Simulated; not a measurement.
## From PBE to G0W0: AlN (honeycomb bilayer)

Aim: the quasiparticle gap of AlN (honeycomb bilayer), starting from PBE.

Method: PBE, then G0W0 on it, plane waves, PAW.

## Step 1: The structure

The cell holds 4 atoms: 2 Al and 2 N. Its edges and angles: a = 3.119 Å, b = 3.119 Å, c = 30.400 Å, α = 90.0°, β = 90.0°, γ = 120.0°. Regions: layer 1 (AlN-hc), 2 atoms (1 Al and 1 N); layer 2 (AlN-hc), 2 atoms (1 Al and 1 N). Vacuum lies along c.

Coordinates:

```cif
data_structure
_symmetry_space_group_name_H-M 'P 1'
_symmetry_Int_Tables_number 1
_cell_length_a 3.1192
_cell_length_b 3.1192
_cell_length_c 30.4000
_cell_angle_alpha 90.000
_cell_angle_beta 90.000
_cell_angle_gamma 120.000
_cell_volume 256.15
loop_
_atom_site_label
_atom_site_type_symbol
_atom_site_fract_x
_atom_site_fract_y
_atom_site_fract_z
_atom_site_occupancy
Al1 Al 0.33333 0.66667 0.44109 1
N2 N 0.66667 0.33333 0.44077 1
Al3 Al 0.33333 0.66667 0.55891 1
N4 N 0.00000 0.00000 0.55923 1
```

The structure was relaxed with PBE-D3(BJ). The runs that relaxed it are not among those shown. The Coulomb interaction is cut off across the vacuum.

## Step 2: Bands along the symmetry lines

Levels along a band path and on the mesh show where this functional puts the band edges.

This step: DFT, PBE, plane waves, PAW; PAW set soft_1.

Contents of input.yaml:

```yaml
crystal:
  lattice:
    - [3.1192292217, 0.0, 0.0]
    - [-1.5596146108, 2.7013317462, 0.0]
    - [0.0, 0.0, 30.4]
  atoms:
    - { symbol: Al, position: [0.3333333333, 0.6666666667, 0.4410943221] }
    - { symbol: "N", position: [0.6666666667, 0.3333333333, 0.4407651206] }
    - { symbol: Al, position: [0.3333333333, 0.6666666667, 0.5589056779] }
    - { symbol: "N", position: [0.0, 0.0, 0.5592348794] }
  periodic: [true, true, false]
kpoints:
  mp_grid: { grid: [9, 9, 1] }
  band_path:
    path:
      - [0, 0, 0]
      - [0.5, 0, 0]
      - [0.3333333333333, 0.3333333333333, 0]
      - [0, 0, 0]
    npoints: 10
hamiltonian:
  xc: pbe
  pseudopotentials: { kind: paw, paw: { folder: soft_1 } }
scf:
  occupations: { method: fermi_dirac, width: 0.02 }
  n_extra_bands: 5
output:
  eigenvalues: true
  write_density: true
  write_potential: true
  elf: true
  volumetric_format: npy
```

Started as:

```bash
> dft run input.yaml --threads 4 --pin off --max-ram 17510MiB --backend cpu --events-out ev --progress --plain --runs-dir out
```

Numbers of over 12 decimals in the logs are rounded to 6 here.

The program printed:

```text
scf.n_extra_bands = 5 over 8 filled bands (N_el = 16.0): the run solves 13 bands
Engine: dft, aarch64-unknown-linux-gnu
Pseudopotentials: kind: paw
Pseudopotential: Al, paw, valence charge 3, recommended cutoff 420 eV (normal), soft_1/Al.paw
Pseudopotential: N, paw, valence charge 5, recommended cutoff 420 eV (normal), soft_1/N.paw
Functional definition: PBE
  parameter kappa = 0.804
  parameter beta = 0.066725
  exchange = pbe_x(kappa = kappa, mu = beta*pi^2/3)
  correlation = pbe_c(beta = beta)
Crystal: 4 atoms, lattice volume = 256.153 Å³
Basis set: ecut = 420 eV, 4973 PW (Γ)
Bands: 13, of which v1, the nominal top of the filled ones, is band 8 counted from 1 (7 counted from 0)
Symmetry: 12 space group operations
Space group: P-3m1 (ITA 164), of the structure as read, at distance tolerance 6.4e-5 Å
k-points: 12 of 81
Non-local potential: Al, projectors of the file, l = 0: 2, l = 1: 2, l = 2: 1
Non-local potential: N, projectors of the file, l = 0: 2, l = 1: 2, l = 2: 1
PAW form: soft (Blöchl's): semilocal exchange-correlation on the pseudo side does not see the compensation charge
PAW one-centre angular grid: Al, 110 points (default); XC on 64 Gauss nodes
PAW one-centre angular grid: N, 110 points (default); XC on 64 Gauss nodes
Initial density: superposition of atomic densities (neutral atoms: chi_scale 0, normalization atom)
Initial wavefunctions: pseudopotential atomic-orbital guess
Functional: x = pbe(κ = 0.804, μ = 0.219515), c = pbe(β = 0.066725)
SCF iter   1: F=—  HF=-1853.830141 eV  |F-HF|=—  |Δ(HF+E_count)|=         —  Δρ=8.39e-2  dr2=2.46e1  ethr=3.10e-3  ⟨swp⟩=12.3  Hψ=1698  notcnv=0
preconditioner: auto → none  [insulator: Δε(μ)=5.261 eV  Ē_g=14.077 eV  σ=0.020 eV  W_gap=1.00  n_scr=16 (ndim 8)  ℏωp=9.3 eV  f_vac=0.700  D(μ)=0.00/eV (n_scr^D=0)  ε∞_Penn≈1.4]
SCF iter   2: F=—  HF=-1848.290329 eV  |F-HF|=—  |Δ(HF+E_count)|=    5.54e0  Δρ=5.78e-2  dr2=6.59e0  ethr=3.10e-3  ⟨swp⟩=5.8  Hψ=660  notcnv=0  defer=12
SCF iter   3: F=—  HF=-1846.532470 eV  |F-HF|=—  |Δ(HF+E_count)|=    1.76e0  Δρ=1.29e-2  dr2=2.96e-1  ethr=3.10e-3  ⟨swp⟩=3.6  Hψ=484  notcnv=0  defer=12
SCF iter   4: F=—  HF=-1846.480643 eV  |F-HF|=—  |Δ(HF+E_count)|=   5.18e-2  Δρ=3.26e-3  dr2=6.55e-2  ethr=1.85e-3  ⟨swp⟩=5.0  Hψ=455  notcnv=0  defer=12
SCF iter   5: F=—  HF=-1846.464576 eV  |F-HF|=—  |Δ(HF+E_count)|=   1.61e-2  Δρ=1.56e-3  dr2=9.58e-3  ethr=4.10e-4  ⟨swp⟩=4.5  Hψ=330  notcnv=0  defer=12
SCF iter   6: F=—  HF=-1846.462210 eV  |F-HF|=—  |Δ(HF+E_count)|=   2.37e-3  Δρ=5.61e-4  dr2=1.28e-3  ethr=5.99e-5  ⟨swp⟩=3.4  Hψ=298  notcnv=0  defer=12
SCF iter   7: F=—  HF=-1846.461797 eV  |F-HF|=—  |Δ(HF+E_count)|=   4.13e-4  Δρ=5.00e-5  dr2=2.10e-5  ethr=8.03e-6  ⟨swp⟩=3.7  Hψ=308  notcnv=0  defer=12
SCF iter   8: F=—  HF=-1846.461795 eV  |F-HF|=—  |Δ(HF+E_count)|=   2.69e-6  Δρ=2.03e-5  dr2=2.42e-6  ethr=1.31e-7  ⟨swp⟩=3.2  Hψ=324  notcnv=0  defer=12
SCF iter   9: F=—  HF=-1846.461794 eV  |F-HF|=—  |Δ(HF+E_count)|=   4.88e-7  Δρ=4.74e-6  dr2=1.11e-7  ethr=1.51e-8  ⟨swp⟩=2.8  Hψ=245  notcnv=0  defer=12
SCF iter  10: F=-1846.461794 eV  HF=-1846.461794 eV  |F-HF|=1.19e-9  |Δ(HF+E_count)|=   1.67e-8  Δρ=6.68e-7  dr2=1.51e-9  ethr=6.25e-10  ⟨swp⟩=14.1  Hψ=1103  notcnv=0
SCF 1 converged in 10 iterations: F = -1846.461794 eV  dr2 = 1.51e-9
  greatest PAW one-centre occupation: 0.793 electrons in one spin orbital (limit 2), on the N atom at site 3 (counted from 0), in its partial waves of l = 0
NSCF: frozen V_eff on 31 k-points
WARN: The output density's exchange-correlation potential varies sharply where the density is thin. Do not read a vacuum level from v_tot or v_xc, or from such a field of the output density. On a cell that repeats whose density bears no net charge and no dipole along the vacuum's axis use v_es (v_loc + v_h of the components); under efield.dipole_correction with no amplitude use v_es + v_field, which holds any externa [...]
SCF converged after 10 iterations
Free energy (F): -1846.461794 eV
Harris-Foulkes:  -1846.461794 eV  (|F-HF|=1.19e-9)
Internal energy: -1846.461794 eV  (E = F + TS)
E sigma→0 (E₀):  -1846.461794 eV
Fermi energy:    -4.099367 eV
--- Per-component energies (eV) ---
  E_band       = -161.637677
  E_kinetic    = 306.587948
  E_local      = -15605.909532  (includes V_loc(G=0)·N_el)
  E_nonlocal   = 90.426832
  E_hartree    = 7652.467200
  E_xc         = -194.835245
  E_vxc        = -209.360898  (∫ρ·V_xc dr)
  E_paw        = -1195.872029  (= ΣΔE_a)
  E_vpaw       = -48.315863  (= ΣTr[D̂ρ^β])
  E_aug_tail   = 0.001758  (compensation charges beyond the density's cutoff)
  E_ewald      = 7100.671275
  E_smearing   = -0.000000  (= −TS)
  E_closure    = 0.000000  (closes the sum)
  Σ components = -1846.461794   (vs F -1846.461794, Δ=0.00e0)
--- Band table (eV; the first three rows and the last of 12) ---
  k-point 0: bands = [... 4 lower, -6.0870, -6.0870, -6.0751, -6.0751, -2.8487, -1.3557 (-1.3557°), -0.1850 (-0.2067°), 0.2172, ... 1 higher]
  k-point 1: bands = [... 4 lower, -6.7331, -6.6367, -6.1901, -6.1648, -2.3674, -1.0314 (-1.0316°), 0.0290 (0.0127°), 0.5241, ... 1 higher]
  k-point 2: bands = [... 4 lower, -7.4722, -6.4672, -6.4286, -6.3860, -1.4453, -0.3652 (-0.3652°), 0.4083 (0.4066°), 1.3029, ... 1 higher]
  k-point 11: bands = [... 4 lower, -8.9810, -8.9810, -5.3898, -5.3898, -0.5847, 1.5028, 2.3532, 2.9325, ... 1 higher]
  ° read free of the cell's end (the report's vacuum.weakly_bound_levels)
```

Run time: 2.2 s. Hardware: 4 threads of Arm Neoverse V1, shared host; peak memory 0.48 GiB.

The column dr2 measures how far the density is from self-consistency, as an energy; F and HF (Harris–Foulkes) agree once it is small.

This step gave:

| Item | Value |
| --- | --- |
| filled bands | 8 |
| gap | 2.513 eV |
| valence top at | k = (0.300, 0.300, 0.000) |
| conduction bottom at | Γ |
| least direct gap | 3.226 eV |
| cell height | 30.40 Å |
| thickness between outer atoms | 3.601 Å |
| ionisation potential (top face) | 5.362 eV |
| electron affinity (top face) | 2.849 eV |

Over mesh and path the gap is 2.513 eV, from k = (0.300, 0.300, 0.000) to k = Γ. The least direct gap found is 3.226 eV, at k = Γ. On the 9×9×1 mesh alone the same run gives 2.541 eV, so that mesh misses an edge of PBE: 2.541 − 2.513 = +0.028 eV. The program's warnings for this run: xc potential rough in thin density.

Electronic bands along the path, in eV, zero at the top of the highest nominally filled band; v1 is the highest filled band, c1 the lowest empty one:

| point | v4 | v3 | v2 | v1 | c1 | c2 | c3 | c4 |
| --- | --- | --- | --- | --- | --- | --- | --- | --- |
| Γ | -0.73 | -0.73 | -0.71 | -0.71 | 2.51 | 4.01 | 5.18 | 5.58 |
| halfway | -1.96 | -1.13 | -1.09 | -0.98 | 4.16 | 5.17 | 5.80 | 6.91 |
| M | -1.48 | -1.42 | -0.44 | -0.23 | 4.30 | 5.59 | 6.24 | 6.99 |
| halfway | -2.40 | -2.32 | -0.29 | -0.11 | 4.57 | 6.14 | 7.01 | 7.86 |
| K | -3.62 | -3.62 | -0.03 | -0.03 | 4.78 | 6.86 | 7.71 | 8.29 |
| halfway | -1.70 | -1.55 | -1.52 | -0.78 | 4.60 | 5.49 | 5.81 | 7.35 |
| Γ | -0.73 | -0.73 | -0.71 | -0.71 | 2.51 | 4.01 | 5.18 | 5.58 |

Valence density in the ca plane at fractional y = 0.667, with atoms of Al within 0.2 Å of it. It is the smooth field of the valence electrons, not physical close to the nuclei.

Ten even steps from '0' (0.00 e/Å³) to '9' (0.55 e/Å³), each cell a mean:
```
00000000000000000002489631000258963100000000
00000000000000000002489631000258963100000000
00000000000000000001478531000247752100000000
00000000000000000001334321000133332100000000
00000000000000000001111111000111111000000000
00000000000000000001111111000111111000000000
00000000000000000001233321000123332100000000
00000000000000000001467531000246752100000000
```
Columns run along c (16.0 Å, from fractional 0.18 to 0.70 of the cell), rows up along a (3.1 Å). Atoms in or near the plane, at fractional coordinates: Al at (0.44, 0.33), Al at (0.56, 0.33).

ELF in the ca plane at fractional y = 0.667, with atoms of Al within 0.2 Å of it. It is the smooth field of the valence electrons, not physical close to the nuclei.

Ten even steps from '0' (0.00) to '9' (0.74), each cell a mean:
```
00000000000000000136899974102689997521000000
00000000000000000236899974102689997521000000
00000000000000000135899873102589997421000000
00000000000000000124543443102444344310000000
00000000000000000012101012101200101210000000
00000000000000000011001012101100101210000000
00000000000000000123422342102343344310000000
00000000000000000135899863102589986421000000
```
Columns run along c (16.0 Å, from fractional 0.18 to 0.70 of the cell), rows up along a (3.1 Å). Atoms in or near the plane, at fractional coordinates: Al at (0.44, 0.33), Al at (0.56, 0.33).

## Step 3: G0W0 on the 6×6×1 mesh

G0W0 replaces the xc potential by a self-energy built once from the orbitals of the start. Levels are corrected in the window of bands that the input names, at points of the mesh.

This step: G0W0 on PBE, plane waves, PAW; PAW set soft_1.

input.yaml, the sections that differ from step 2:

```yaml
kpoints:
  mp_grid: { grid: [6, 6, 1] }
scf:
  occupations: { method: fixed }
  convergence: { dr2_threshold: 1.0e-10 }
gw:
  n_empty_bands: 377
  ecut_chi: 75.0
  qp_bands: [v2, c2]
  qp_kpoints: band_edges
  screening: { model: contour_deformation }
# crystal, hamiltonian: as in step 2
# output: removed
```

The program printed:

```text
[...]
Crystal: 4 atoms, lattice volume = 256.153 Å³
Basis set: ecut = 420 eV, 4973 PW (Γ)
Bands: 12, of which v1, the nominal top of the filled ones, is band 8 counted from 1 (7 counted from 0)
[... 1 set-up line as in the run before ...]
[...]
k-points: 7 of 36
[...]
SCF iter   1: F=—  HF=-1853.829744 eV  |F-HF|=—  |Δ(HF+E_count)|=         —  Δρ=8.40e-2  dr2=2.47e1  ethr=3.10e-3  ⟨swp⟩=7.0  Hψ=614  notcnv=0  defer=11
[...]
SCF iter  11: F=-1846.460301 eV  HF=-1846.460301 eV  |F-HF|=1.89e-11  |Δ(HF+E_count)|=  8.80e-11  Δρ=4.00e-8  dr2=7.97e-12  ethr=1.00e-12  ⟨swp⟩=11.6  Hψ=659  notcnv=0
SCF 1 converged in 11 iterations: F = -1846.460301 eV  dr2 = 7.97e-12
[...]
NSCF: frozen V_eff on 7 k-points
G₀W₀ screening: q 1/7
[... further progress lines ...]
SCF converged after 11 iterations
Free energy (F): -1846.460301 eV
[...]
Internal energy: -1846.460301 eV  (E = F + TS)
E sigma→0 (E₀):  -1846.460301 eV
Fermi energy:    -5.388209 eV
[...]
--- Band table (eV; the first three rows and the last of 7) ---
  k-point 0: bands = [... 4 lower, -6.0851, -6.0851, -6.0731, -6.0731, -2.8478, -1.3548 (-1.3549°), -0.1846, 0.2175]
  k-point 1: bands = [... 4 lower, -7.3090, -6.6817, -6.2984, -6.2640, -1.9241, -0.7148 (-0.7149°), 0.2427, 0.8679]
  k-point 2: bands = [... 4 lower, -6.7372, -6.6734, -6.6182, -5.9347, -0.6655, 0.1124, 0.4630, 2.2033]
  k-point 6: bands = [... 4 lower, -8.9793, -8.9793, -5.3882, -5.3882, -0.5838, 1.5037, 2.3543, 2.9333]
  ° read free of the cell's end (the report's vacuum.weakly_bound_levels)
--- G₀W₀: contour deformation, 6 samples at zero and on the imaginary axis and 2 off it, 36 q-points, 377 empty bands' worth ---
  eigenvalues of the whole cell's RPA ε∞ on this k-mesh (on a slab, of 1 + 4πα/V) = 1.1681, 1.7353, 1.7353; static W/v taken at q = 0 is 0.697841
  gw.qp_kpoints: band_edges: 6 of 7 stored k-points solved, in 1 pass; an edge of the gap read off the rows below is read off those points alone
    valence top: of the k-points left out ik 4 came nearest to being solved in a further pass, in band 8 (counted from 1, as in the quasiparticle table): it holds the edge there only if its correction is more favourable than any solved in that band by at least 0.693 eV; those differ by 0.147 eV
    conduction bottom: of the k-points left out ik 4 came nearest to being solved in a further pass, in band 9 (counted from 1, as in the quasiparticle table): it holds the edge there only if its correction is more favourable than any solved in that band by at least 2.084 eV; those differ by 0.177 eV
    ik  band        ε_KS         Σx   Σc(E_QP)       V_xc       Z   E_QP_lin       E_QP  E_QP is
     0     7     -6.0731   -22.1681     3.3601   -17.8368  0.7568    -7.0622    -7.0441  root
     0     8     -6.0731   -22.1681     3.3601   -17.8368  0.7568    -7.0622    -7.0441  root
     0     9     -2.8478    -5.6760    -2.6707    -9.1471  0.8253    -2.0393    -2.0474  root
     0    10     -1.3548    -4.7564    -2.3387    -7.9587  0.8360    -0.4799    -0.4912  root
     1     7     -6.2984   -22.0781     3.4124   -17.6498  0.7549    -7.3348    -7.3142  root
     1     8     -6.2640   -22.1238     3.4043   -17.7128  0.7552    -7.2907    -7.2707  root
     1     9     -1.9241    -5.8085    -2.6624    -9.3217  0.8193    -1.0631    -1.0733  root
     1    10     -0.7148    -4.1837    -2.2143    -7.2239  0.8380     0.1223     0.1111  root
     2     7     -6.6182   -22.0592     3.4880   -17.5054  0.7521    -7.7078    -7.6840  root
     2     8     -5.9347   -18.7590     2.8701   -14.7706  0.7501    -7.0814    -7.0530  root
     2     9     -0.6655    -6.1843    -3.2931   -10.4551  0.7966     0.3290     0.3121  root
     2    10      0.1124    -4.2720    -2.8593    -8.0378  0.8189     1.0340     1.0189  root
     3     7     -5.8030   -18.9305     2.9004   -14.9163  0.7495    -6.9451    -6.9168  root
     3     8     -5.5883   -19.1005     2.8212   -15.2123  0.7519    -6.6797    -6.6553  root
     3     9     -1.0611    -4.8208    -3.3183    -8.9776  0.8077    -0.2114    -0.2227  root
     3    10      0.2256    -4.3578    -3.3397    -8.6313  0.8135     1.1743     1.1594  root
     5     7     -5.9488   -18.4734     2.8524   -14.4766  0.7497    -7.1236    -7.0932  root
     5     8     -5.5152   -19.3234     2.8373   -15.4381  0.7519    -6.5863    -6.5632  root
     5     9     -0.6143    -5.3988    -3.3912    -9.6969  0.7977     0.3070     0.2925  root
     5    10      0.7469    -4.2124    -3.2568    -8.4032  0.8069     1.6987     1.6809  root
     6     7     -5.3882   -19.4870     2.8368   -15.6193  0.7521    -6.4410    -6.4190  root
     6     8     -5.3882   -19.4870     2.8368   -15.6193  0.7521    -6.4410    -6.4190  root
     6     9     -0.5838    -4.5005    -3.5501    -8.8843  0.8001     0.2626     0.2498  root
     6    10      1.5037    -4.2831    -3.6593    -8.9230  0.7862     2.5079     2.4842  root
```

Run time: 60 s. Hardware: 4 threads; peak memory 1.8 GiB.

This step gave:

```yaml
bands_summed: 385
plane_waves_in_the_screening_matrix: 367
q_points_in_the_mesh: 36
g0w0_gap_over_the_corrected_points: 4.372 eV
k_of_the_valence_top: 0.3333, 0.3333, 0
k_of_the_conduction_bottom: 0, 0, 0
starting_gap_on_the_mesh: 2.540 eV
z_at_the_valence_top: 0.7521
z_at_the_conduction_bottom: 0.8253
least_direct_g0w0_gap_over_the_corrected_points: 4.997 eV
```

Over 6 of 7 irreducible mesh points the G0W0 gap is 4.372 eV, from k = (0.333, 0.333, 0.000) to k = Γ. The PBE gap of this run on the mesh is 2.540 eV. The two states that bound the G0W0 gap lie that far apart at the start, so the correction of the gap is 4.372 − 2.540 = +1.832 eV. The start of this run differs from the step before in mesh (9×9×1 and 6×6×1).

Labels follow the order of the start: v1 is the top filled band, c1 the lowest empty one; levels that stay degenerate share a row, the window can cut a multiplet, doubted levels are not marked in this list, bands outside the window were not corrected, and the list may be a part of the corrected levels. The levels before and after the correction (eV, zero at the valence-band top of each column):

|  | conduction bottom | valence top |
| --- | --- | --- |
| Kohn-Sham | 2.54 | 0.00 |
| G0W0 | 4.37 | 0.00 |

|  | level | occupation | energy (eV) |
| --- | --- | --- | --- |
| Kohn-Sham | Γ v2-v1 | 2 | -0.685 |
| Kohn-Sham | Γ c1 | 0 | 2.540 |
| Kohn-Sham | Γ c2 | 0 | 4.033 |
| Kohn-Sham | (0.333 0.333 0) v2-v1 | 2 | 0.000 |
| Kohn-Sham | (0.333 0.333 0) c1 | 0 | 4.804 |
| Kohn-Sham | (0.333 0.333 0) c2 | 0 | 6.892 |
| G0W0 | Γ v2-v1 | 2 | -0.625 |
| G0W0 | Γ c1 | 0 | 4.372 |
| G0W0 | Γ c2 | 0 | 5.928 |
| G0W0 | (0.333 0.333 0) v2-v1 | 2 | 0.000 |
| G0W0 | (0.333 0.333 0) c1 | 0 | 6.669 |
| G0W0 | (0.333 0.333 0) c2 | 0 | 8.903 |

The parts of the quasiparticle energy for the two states that bound the G0W0 gap, in eV on the run's own scale (QP = start + Σx + Σc − Vxc, with Σc at the quasiparticle energy):

| edge | k | band | start | Σx | Σc | Vxc | Z | QP |
| --- | --- | --- | --- | --- | --- | --- | --- | --- |
| valence top | (0.333, 0.333, 0.000) | 7 | −5.388 | −19.487 | 2.837 | −15.619 | 0.752 | −6.419 |
| conduction bottom | Γ | 9 | −2.848 | −5.676 | −2.671 | −9.147 | 0.825 | −2.047 |

## Step 4: Side by side

Each gap is the least one over the points named; times are wall times on shared hosts, not benchmarks. A G0W0 time includes the run's own self-consistent start. Rows marked * are further runs, not shown as steps, whose inputs differ from the G0W0 step on the same start in the columns given; solver thresholds can differ too.

| level | mesh | files, cutoff | bands summed, screening | points | gap (eV) | valence top | conduction bottom | least direct gap (eV) | time |
| --- | --- | --- | --- | --- | --- | --- | --- | --- | --- |
| PBE | 9×9×1 | soft_1 PAW, 420 eV | - | mesh and path | 2.513 | (0.300, 0.300, 0.000) | Γ | 3.226 | 2.2 s |
| G0W0@PBE* | 6×6×1 | soft_1 PAW, 420 eV | 160, 41 eV | 6 of 7 irreducible mesh points | 4.149 | (0.333, 0.333, 0.000) | Γ | 4.733 | 13 s |
| G0W0@PBE | 6×6×1 | soft_1 PAW, 420 eV | 385, 75 eV | 6 of 7 irreducible mesh points | 4.372 | (0.333, 0.333, 0.000) | Γ | 4.997 | 60 s |

## Step 5: Results

```yaml
pbe_gap_over_mesh_and_path: 2.513 eV, from k = (0.300, 0.300, 0.000) to k = Γ
g0w0_pbe_gap_over_6_of_7_irreducible_mesh_points: 4.372 eV, from k = (0.333, 0.333, 0.000) to k = Γ
gw_settings: 6×6×1 mesh, 377 empty bands, screening to 75 eV, PAW set soft_1 files
known_limits: finite bands, screening cutoff and k mesh; no spin-orbit coupling in G0W0
```

In words: Over 6 of 7 irreducible mesh points the G0W0 gap is 4.372 eV, from k = (0.333, 0.333, 0.000) to k = Γ. The PBE gap of this run on the mesh is 2.540 eV. The two states that bound the G0W0 gap lie that far apart at the start, so the correction of the gap is 4.372 − 2.540 = +1.832 eV. The valence state moves by −6.419 − (−5.388) = −1.031 eV and the conduction state by −2.047 − (−2.848) = +0.801 eV, on the run's own scale; with 160 bands the edge states move by −0.793 and +0.816 eV, so the split between the edges depends on the bands and cutoff. Over mesh and path, PBE puts the valence top at k = (0.300, 0.300, 0.000), where no G0W0 correction was computed. The G0W0 gap over the whole zone is therefore not known from this run; at its settings it can only be equal to or under the 4.372 eV found, and no correction is carried over from another point. For the start itself the gap is 2.513 eV over mesh and path and 2.540 eV on the mesh of the G0W0 run, in runs that differ in mesh (9×9×1 and 6×6×1). From 160 bands and 41 eV to 385 bands and 75 eV the gap moves by 4.372 − 4.149 = +0.223 eV; bands and screening cutoff rise together, so their parts are not told apart. Two runs can't test a law of convergence, so the limit is not known. The G0W0 runs are scalar-relativistic. No pair of G0W0 runs that differ in the mesh alone is shown (6×6×1 is a supercell whose nearest images lie 19 Å apart), so the error from the mesh is not known here. G0W0 is shown with one set of atomic data (soft_1 PAW), so the error from the files is not known here.

[Paths, hosts, dates, memory and timing lines, banners, echoed tables and standing remarks are left out of the program output.]

[Logs are printed without paths, hosts, clocks, repeated set-up lines and the standing remarks that a program may print on its own settings, such as how far it seeks lower states.]

[Runs of the session that timed out or met a known fault of the program may be left out.]

[Cells called generated may have been cut or substituted from an entry of the Crystallography Open Database or the Materials Project.]

[Hosts, paths, dates, database ids (printed as entryN), source tags and the programs' standing remarks are cut or masked in the printed files.]
